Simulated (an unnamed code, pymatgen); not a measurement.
# An unknown phase: cell and symmetry from its lines

A single-phase powder gives the lines below with neutrons of λ = 1.494 Å. Its formula is BiPd2. Its calculated density is 12.25 g/cm³.

Simulated with pymatgen: kinematic powder neutron diffraction, constant wavelength, bound coherent scattering lengths of natural elements, Lorentz factor 1/(sin² θ cos θ), nuclear scattering alone; no thermal factor. Listed are lines of intensity 1 or more between 5° and 65°.

2θ in degrees (relative intensity): 19.614 (1.8), 25.847 (3.2), 25.855 (3.2), 34.017 (100), 38.379 (80), 38.386 (80), 39.570 (1.9), 39.834 (1.0), 48.862 (26), 48.882 (26), 53.361 (2.5), 56.098 (1.6), 56.112 (1.6), 61.459 (18), 63.786 (69), 63.799 (69)

Find the lattice, the cell and the symmetry.

A cell with orthorhombic axes accounts for every line: 1/d² = h²/a² + k²/b² + l²/c². Least squares over the listed lines gives 1/a² = 0.076699, 1/b² = 0.076639 and 1/c² = 0.012998 Å⁻².

```
2θ (°)  1/d² obs  hkl  1/d² calc
19.614   0.05199  002    0.05199
25.847   0.08964  011    0.08964
25.855   0.08969  101    0.08970
34.017   0.15334  110    0.15334
38.379   0.19362  013    0.19362
38.386   0.19368  103    0.19368
39.570   0.20533  112    0.20533
39.834   0.20797  004    0.20797
48.862   0.30656  020    0.30656
48.882   0.30679  200    0.30680
53.361   0.36131  114    0.36131
56.098   0.39625  121    0.39625
56.112   0.39644  211    0.39643
61.459   0.46792  006    0.46793
63.786   0.50024  123    0.50024
63.799   0.50042  213    0.50042
```

Cell: a = 3.6108 Å, b = 3.6122 Å, c = 8.7713 Å; volume 114.4 Å³. The axes may be named in another order, which changes the symbols below.

All indices obey h+k+l=2n, so the lattice is body-centred (I). The space group sets no further condition on zones or rows. Absences alone leave I222, I2_12_12_1, I2mm, Im2m, Imm2 and Immm; intensities must choose among them.

Z = ρV/(1.6605 M) = 12.25 × 114.4/(1.6605 × 421.82) = 2.00, so Z = 2.

Structure used (BiPd₂, Immm (no. 71)):

```csv
site,atom,x,y,z
2a,Bi,0,0,0
4i,Pd,1/2,1/2,0.8304
```

A made-up structure: cell and coordinates come from a PBE relaxation of a made-up starting structure.

Measured cost of the runs behind these results (BiPd2), all on 4 threads of Intel Xeon Platinum 8581C at 2.10GHz (Emerald Rapids), shared host:

| program | run | level | atoms | k-mesh | cutoff | wall time |
| --- | --- | --- | --- | --- | --- | --- |
| pymatgen | neutron powder pattern | – | – | – | – | 1.2 s |
| unnamed code | cell relaxation | PBE | 3 | 10×10×10 | 420 eV | 27 s |

[Logs are printed without paths, hosts, clocks, repeated set-up lines and the standing remarks that a program may print on its own settings, such as how far it seeks lower states.]

[A formula made up here can match a known compound.]
